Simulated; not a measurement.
# The stack of 1T-PtSe2 under 1T-ZrS2, shifted by a third of the diagonal between two gates

Aim: screening and gap of the neutral stack of 1T-PtSe2 under 1T-ZrS2, shifted by a third of the diagonal between oppositely charged gates.

Program: an electronic-structure code. Level of theory: plane-wave DFT, PBE-D3(BJ), built-in PAW, in the first sound run; inputs show where later runs differ. Results are calculated unless marked as measured.

This is a report of a sequence of runs, with most program output left out.

## (1) Set-up

The cell holds 6 atoms: 2 Se, 1 Pt, 2 S and 1 Zr. Its edges and angles: a = 3.715 Å, b = 3.715 Å, c = 26.469 Å, α = 90.0°, β = 90.0°, γ = 120.0°. Regions: layer 1: 1T-PtSe2, 3 atoms (2 Se and 1 Pt); layer 2: 1T-ZrS2, 3 atoms (2 S and 1 Zr). Vacuum lies along c.

## (2) Relaxation

The starting cell is a guess, so the in-plane lattice and the atoms are relaxed first, with the slab cut off from its images along the normal. The program lengthens the vector along the normal by itself, so c and the volume that it reports differ from the typed ones.

input.yaml

```yaml
crystal:
  lattice:
    - [3.715, 0.0, 0.0]
    - [-1.8575, 3.2172843751, 0.0]
    - [0.0, 0.0, 26.4685219257]
  atoms:
    - { symbol: Se, position: [0.6666666667, 0.3333333333, 0.3400265427] }
    - { symbol: Pt, position: [0.0, 0.0, 0.3828645561] }
    - { symbol: Se, position: [0.3333333333, 0.6666666667, 0.4257025695] }
    - { symbol: S, position: [0.0, 0.0, 0.5409337868] }
    - { symbol: Zr, position: [0.3333333333, 0.6666666667, 0.6004536221] }
    - { symbol: S, position: [0.6666666667, 0.3333333333, 0.6599734573] }
  periodic: [true, true, false]
kpoints:
  mp_grid: { grid: [12, 12, 1] }
hamiltonian:
  xc: pbe
  dispersion: d3bj
scf:
  occupations: { method: fermi_dirac, width: 0.05 }
  convergence: { dr2_threshold: 1.0e-09 }
relax:
  f_tol: 0.004
  max_steps: 90
  cell: {}
output:
  write_potential: true
  write_density: true
  volumetric_format: npy
```

The run is started by

```bash
dft run input.yaml --threads 4 --pin off --max-ram 6144MiB --backend cpu --events-out ev --progress --plain --runs-dir out
```

Elapsed: 2.1 min, on 4 threads of Arm Neoverse V2, shared host; peak memory 1.1 GiB; 7.5 min of CPU time.

Relaxation path:

```
step  energy less that of the first step (eV)  largest force component (eV/Å)  volume (Å³)
   1                                   0.0000                          2.4631       486.90
   2                                  -0.6557                          0.2440       485.84
   3                                  -0.6423                          0.3383       474.74
   4                                  -0.6728                          0.0546       478.02
   5                                  -0.6736                          0.0120       476.79
   6                                  -0.6737                          0.0072       477.11
   7                                  -0.6737                          0.0034       477.19
  8*                                  -0.6733                          0.0034       477.19
```

Relaxation steps marked * repeat the geometry before them on a plane-wave basis chosen anew for their cell, so energy and pressure can jump there. Relaxation step 3 was tried and not accepted.

The run keeps the 6 symmetry operations that it works with, so distortions that break them were not tested.

| cell as run | before | after | change |
| --- | --- | --- | --- |
| a (Å) | 3.715 | 3.678 | -1.0 % |
| b (Å) | 3.715 | 3.678 | -1.0 % |

The atoms that moved most (Å, along periodic axes as changes of fractional coordinates times the final cell, across vacuum about the mean position):

```
atom     dx     dy      dz  length
 Se3  0.000  0.000   0.231   0.231
 Se1  0.000  0.000  -0.178   0.178
  S6  0.000  0.000  -0.160   0.160
  S4  0.000  0.000   0.105   0.105
 Pt2  0.000  0.000   0.030   0.030
 Zr5  0.000  0.000  -0.028   0.028
```

Final coordinates:

```xyz
6
Lattice="3.6778 0.0000 0.0000 -1.8389 3.1850 0.0000 0.0000 0.0000 40.7370" Properties=species:S:1:pos:R:3
Se    1.8389    1.0617    8.8219
Pt    0.0000    0.0000   10.1635
Se    0.0000    2.1234   11.4984
S     0.0000    0.0000   14.4230
Zr    0.0000    2.1234   15.8651
S     1.8389    1.0617   17.3090
```

This step gave:

```
energy at zero smearing : -29456.9022 eV
```

The lattice constant a goes from 3.715 to 3.678 Å.

## (3) Gated layer, displacement field 0

The slab is cut off from its images along the normal. Two sheets of opposite charge stand for the gates, so the stack stays neutral in a displacement field; barriers ahead of the sheets keep electrons from leaking to them. The uncharged case sets the zero.

The cell differs from the one that the last finished run ended in (c 40.737 → 46.987 Å).

input.yaml

```yaml
crystal:
  lattice:
    - [3.6777649384, 0.0, 0.0]
    - [-1.8388824692, 3.1850378658, 0.0]
    - [0.0, 0.0, 46.9870302308]
  atoms:
    - { symbol: Se, position: [0.6666666667, 0.3333333333, 0.4096875224] }
    - { symbol: Pt, position: [0.0, 0.0, 0.438239574] }
    - { symbol: Se, position: [0.3333333333, 0.6666666667, 0.466648484] }
    - { symbol: S, position: [0.0, 0.0, 0.5288920549] }
    - { symbol: Zr, position: [0.3333333333, 0.6666666667, 0.5595834948] }
    - { symbol: S, position: [0.6666666667, 0.3333333333, 0.5903124776] }
  periodic: [true, true, false]
  symmetry: { detect: true }
kpoints:
  mp_grid: { grid: [24, 24, 1] }
  band_path:
    path: [[0, 0, 0], [0.5, 0, 0], [0.33333333, 0.33333333, 0], [0, 0, 0]]
    npoints: 16
hamiltonian:
  xc: pbe
  dispersion: d3bj
scf:
  occupations: { method: fermi_dirac, width: 0.02585 }
  convergence: { dr2_threshold: 1.0e-10 }
output:
  forces: true
  eigenvalues: true
  dos: { projected: true, e_range: [-3, 3], de: 0.01 }
  write_potential: true
  write_density: true
  volumetric_format: npy
  elf: true
external_charges:
  - { charge: 0, barrier: 10, axis: 3, height: 30.737, sigma: 0.25 }
  - { charge: 0, barrier: 10, axis: 3, height: 16.25, sigma: 0.25 }
```

The job ended after 1.7 min (4 threads; peak memory 1.8 GiB).

This step gave:

```yaml
gap_along_the_path: 0.4408 eV
smallest_direct_gap_along_the_path: 0.9773 eV
gap_the_smaller_of_path_and_mesh: 0.4408 eV
potential_beyond_the_upper_barrier_and_gate_less_the_barrier_from_the_fermi_level: 5.422 eV
```

Running mean over a fixed 2.8 Å (it still follows the layers) of the planar mean; beyond a gate it holds the 10 eV model barrier. Table of electron's electrostatic potential energy less the Fermi level by z:

```
z (Å)  electron's electrostatic potential energy less the Fermi level (eV)
    4                                                                 15.2
    6                                                                 15.2
    8                                                                 15.2
   10                                                                 15.2
   12                                                                 15.2
   14                                                                 15.2
   16                                                                 11.1
   18                                                                 2.25
   20                                                                -7.40
   22                                                                -3.57
   24                                                               -0.274
   26                                                                -8.71
   28                                                                -2.36
   30                                                                 7.50
   32                                                                 14.8
   34                                                                 15.4
   36                                                                 15.4
   38                                                                 15.4
   40                                                                 15.4
   42                                                                 15.4
```

The density of states has structure finer than the step of the table below, so its rows give means over 0.2 eV, whole bins alone (the curve runs from -3 to 2.2 eV). Peaks (eV: height): -2.94: 8.87, -2.56: 15.0, -2.49: 12.7, -1.68: 8.96, -1.48: 9.53, -0.62: 9.54, 2.04: 8.92.

Table of density of states by energy, zero at the Fermi level of the run, which the smearing sets inside the gap; means over each step:

```csv
energy (eV),density of states (states/eV a cell)
-2.8,3.50
-2.6,9.90
-2.4,5.13
-2.2,5.34
-2.0,5.09
-1.8,4.16
-1.6,6.92
-1.4,4.42
-1.2,3.18
-1.0,2.73
-0.8,2.67
-0.6,4.02
-0.4,2.79
-0.2,1.76
0.0,0
0.2,0.531
0.4,1.43
0.6,1.75
0.8,2.84
1.0,2.86
1.2,4.47
1.4,3.91
1.6,3.13
1.8,4.82
2.0,6.75
```

Projected DOS per atom over height of the atomic layer and energy from the Fermi level. Layers: Se Pt Se S Zr S from below.

Ten even steps from '_' (0.00 states/eV) to '@' (4.60 states/eV), each cell a mean:
```
::::::__==__
::::::__::__
......__..__
::::::__::__
......__--__
________==__
________--__
________::__
____________
____________
::__::______
--..::______
::..::______
......______
......______
::::::::__::
::::::::__::
______::__--
....__--__--
..++....__..
..@@....__::
__..__::..--
```
Columns: height of the atomic layer (Å) from 19.2 to 27.7 (not evenly spaced); rows upwards: energy from the Fermi level (eV) from -2.98 to 2.17.

The electronic bands at the labelled points (eV, zero at the Fermi level of the run, which the smearing sets inside the gap):

```csv
point,band 34,band 35,band 36,band 37,band 38,band 39,band 40,band 41
Γ,-1.03,-0.62,-0.29,-0.29,0.69,0.69,1.68,2.67
halfway,-1.51,-0.92,-0.63,-0.61,0.54,1.18,1.84,2.25
M,-2.19,-2.12,-1.92,-1.77,0.20,2.15,2.36,2.41
halfway,-2.65,-2.19,-1.53,-1.28,0.86,1.57,1.92,2.34
K,-2.54,-2.39,-1.30,-1.25,1.30,1.40,1.55,2.17
halfway,-1.54,-1.22,-0.94,-0.41,1.10,1.27,1.49,1.72
Γ,-1.03,-0.62,-0.29,-0.29,0.69,0.69,1.68,2.67
```

Valence density in the ca plane at fractional y = 0.000, with atoms of Pt and S within 0.2 Å of it. It is the smooth field of the valence electrons, not physical close to the nuclei.

Values in units of 1e0 e/Å³, 6 rows by 16 columns, each cell a mean:
```
0.0 0.1 2.2 6.4 0.5 0.0 0.4 0.9 0.6 0.1 0.1 0.0 0.0 0.0 0.0 0.0
0.0 0.1 0.5 0.9 0.3 0.1 0.1 0.5 0.3 0.2 0.2 0.0 0.0 0.0 0.0 0.0
0.0 0.3 0.3 0.2 0.3 0.1 0.0 0.1 0.2 0.4 0.4 0.1 0.0 0.0 0.0 0.0
0.0 0.2 0.3 0.3 0.3 0.1 0.1 0.2 0.2 0.3 0.3 0.1 0.0 0.0 0.0 0.0
0.0 0.1 0.8 2.0 0.3 0.1 0.2 0.7 0.4 0.1 0.1 0.0 0.0 0.0 0.0 0.0
0.0 0.1 3.0 8.3 0.6 0.0 0.5 0.8 0.6 0.1 0.0 0.0 0.0 0.0 0.0 0.0
```
Columns run along c (16.0 Å, from fractional 0.37 to 0.71 of the cell), rows up along a (3.7 Å). Atoms in or near the plane, at fractional coordinates: Pt at (0.44, 0.00), S at (0.53, 0.00).

ELF in the ca plane at fractional y = 0.000, with atoms of Pt and S within 0.2 Å of it. It is the smooth field of the valence electrons, not physical close to the nuclei.

Values, 6 rows by 16 columns, each cell a mean:
```
0.00 0.00 0.01 0.09 0.36 0.63 0.35 0.08 0.54 0.63 0.72 0.23 0.10 0.04 0.00 0.00
0.00 0.01 0.11 0.36 0.39 0.33 0.39 0.29 0.25 0.77 0.52 0.15 0.51 0.34 0.05 0.00
0.00 0.03 0.31 0.65 0.54 0.22 0.54 0.59 0.08 0.21 0.12 0.21 0.75 0.66 0.15 0.00
0.00 0.02 0.26 0.60 0.52 0.24 0.52 0.53 0.10 0.39 0.21 0.18 0.71 0.60 0.12 0.00
0.00 0.00 0.06 0.24 0.33 0.43 0.33 0.19 0.35 0.83 0.65 0.16 0.36 0.21 0.02 0.00
0.00 0.00 0.01 0.08 0.40 0.67 0.40 0.07 0.59 0.48 0.67 0.26 0.05 0.02 0.00 0.00
```
Columns run along c (16.0 Å, from fractional 0.33 to 0.67 of the cell), rows up along a (3.7 Å). Atoms in or near the plane, at fractional coordinates: Pt at (0.44, 0.00), S at (0.53, 0.00).

Electrostatic potential energy in the ca plane at fractional y = 0.000, with atoms of Pt and S within 0.2 Å of it. With pseudopotentials it is smooth inside the atoms' cores, unlike the true potential.

Values in eV, 6 rows by 16 columns, each cell a mean:
```
 10  10  10  10   5   0  -1  -5 -40 -34  -3  -1 -24 -34  -5  -2
 10  10  10  10   5   0  -1  -5 -15 -12  -4  -1  -5 -10  -8  -5
 10  10  10  10   5   0  -2  -8  -4  -5  -8  -2  -1  -6 -14  -9
 10  10  10  10   5   0  -2  -7  -5  -6  -6  -1  -2  -6 -13  -8
 10  10  10  10   5   0  -1  -4 -24 -19  -3  -1 -10 -18  -7  -4
 10  10  10  10   5   0  -1  -6 -43 -36  -3  -1 -27 -36  -6  -2
```
Columns run along c (16.0 Å, from fractional 0.25 to 0.59 of the cell; values clipped at the 3rd and 97th percentile), rows up along a (3.7 Å). Atoms in or near the plane, at fractional coordinates: Pt at (0.44, 0.00), S at (0.53, 0.00).

The gap, the smaller of path and mesh, is 0.441 eV.

## (4) Gated layer, displacement field 0.543 V/nm

Changes to input.yaml since step 3:

```diff
@@ -28,3 +28,2 @@
   eigenvalues: true
-  dos: { projected: true, e_range: [-3, 3], de: 0.01 }
   write_potential: true
@@ -32,5 +31,6 @@
   volumetric_format: npy
-  elf: true
 external_charges:
   - { charge: 0, barrier: 10, axis: 3, height: 30.737, sigma: 0.25 }
+  - { charge: -0.003514, axis: 3, height: 32.237, sigma: 0.5 }
   - { charge: 0, barrier: 10, axis: 3, height: 16.25, sigma: 0.25 }
+  - { charge: 0.003514, axis: 3, height: 14.75, sigma: 0.5 }
```

Run time: 1.8 min. Hardware: 4 threads; peak memory 1.6 GiB.

Numbers from this step:

```
gap along the path                                                                  : 0.4716 eV
smallest direct gap along the path                                                  : 1.014 eV
gap, the smaller of path and mesh                                                   : 0.4716 eV
potential beyond the upper barrier and gate, less the barrier, from the Fermi level : 5.634 eV
```

The electronic bands at the labelled points (eV, zero at the Fermi level of the run, which the smearing sets inside the gap):

```
  point  band 34  band 35  band 36  band 37  band 38  band 39  band 40  band 41
      Γ    -1.02    -0.63    -0.31    -0.31     0.71     0.71     1.70     2.65
halfway    -1.49    -0.94    -0.65    -0.63     0.55     1.17     1.85     2.23
      M    -2.19    -2.13    -1.91    -1.79     0.22     2.13     2.35     2.41
halfway    -2.65    -2.18    -1.55    -1.30     0.88     1.54     1.90     2.36
      K    -2.53    -2.40    -1.32    -1.27     1.30     1.38     1.54     2.19
halfway    -1.53    -1.24    -0.96    -0.43     1.11     1.27     1.48     1.71
      Γ    -1.02    -0.63    -0.31    -0.31     0.71     0.71     1.70     2.65
```

The gap, the smaller of path and mesh, is 0.472 eV.

## (5) Gated layer, displacement field 1.09 V/nm

Changes to input.yaml since step 4:

```diff
@@ -33,4 +33,4 @@
   - { charge: 0, barrier: 10, axis: 3, height: 30.737, sigma: 0.25 }
-  - { charge: -0.003514, axis: 3, height: 32.237, sigma: 0.5 }
+  - { charge: -0.007028, axis: 3, height: 32.237, sigma: 0.5 }
   - { charge: 0, barrier: 10, axis: 3, height: 16.25, sigma: 0.25 }
-  - { charge: 0.003514, axis: 3, height: 14.75, sigma: 0.5 }
+  - { charge: 0.007028, axis: 3, height: 14.75, sigma: 0.5 }
```

Run time: 1.9 min. Hardware: 4 threads; peak memory 1.6 GiB; 7.3 min of CPU time.

The gap, the smaller of path and mesh, is 0.503 eV.

## (6) Gated layer, displacement field 2.17 V/nm

Changes to input.yaml since step 5:

```diff
@@ -28,2 +28,3 @@
   eigenvalues: true
+  dos: { projected: true, e_range: [-3, 3], de: 0.01 }
   write_potential: true
@@ -31,6 +32,7 @@
   volumetric_format: npy
+  elf: true
 external_charges:
   - { charge: 0, barrier: 10, axis: 3, height: 30.737, sigma: 0.25 }
-  - { charge: -0.007028, axis: 3, height: 32.237, sigma: 0.5 }
+  - { charge: -0.014057, axis: 3, height: 32.237, sigma: 0.5 }
   - { charge: 0, barrier: 10, axis: 3, height: 16.25, sigma: 0.25 }
-  - { charge: 0.007028, axis: 3, height: 14.75, sigma: 0.5 }
+  - { charge: 0.014057, axis: 3, height: 14.75, sigma: 0.5 }
```

It took 1.8 min on 4 threads; peak memory 1.8 GiB; 6.9 min of CPU time.

The density of states has structure finer than the step of the table below, so its rows give means over 0.2 eV, whole bins alone (the curve runs from -3 to 2.26 eV). Peaks (eV: height): -2.88: 9.27, -2.67: 15.1, -2.58: 11.5, -1.73: 10.0, -1.42: 9.13, -0.70: 17.2, 1.26: 9.67.

Density of states against energy, zero at the Fermi level of the run, which the smearing sets inside the gap; means over each step:

```csv
energy (eV),density of states (states/eV a cell)
-2.8,6.50
-2.6,9.84
-2.4,3.39
-2.2,4.73
-2.0,5.19
-1.8,6.21
-1.6,5.50
-1.4,5.04
-1.2,3.37
-1.0,2.82
-0.8,3.45
-0.6,3.32
-0.4,2.72
-0.2,0.0568
0.0,0
0.2,0.132
0.4,1.36
0.6,1.67
0.8,2.72
1.0,3.69
1.2,5.20
1.4,3.74
1.6,3.19
1.8,5.33
2.0,6.04
```

The gap, the smaller of path and mesh, is 0.565 eV.

(Continued in part 2 of 2.)

[Logs are printed without paths, hosts, clocks, repeated set-up lines and the standing remarks that a program may print on its own settings, such as how far it seeks lower states.]

[Hosts, paths, dates, database ids (printed as entryN), source tags and the programs' standing remarks are cut or masked in the printed files.]

[Maps of the electrostatic potential energy from the program leave out the sawtooth potential of an applied field or a dipole correction, so their vacuum need not be flat; planar profiles and work functions include it.]
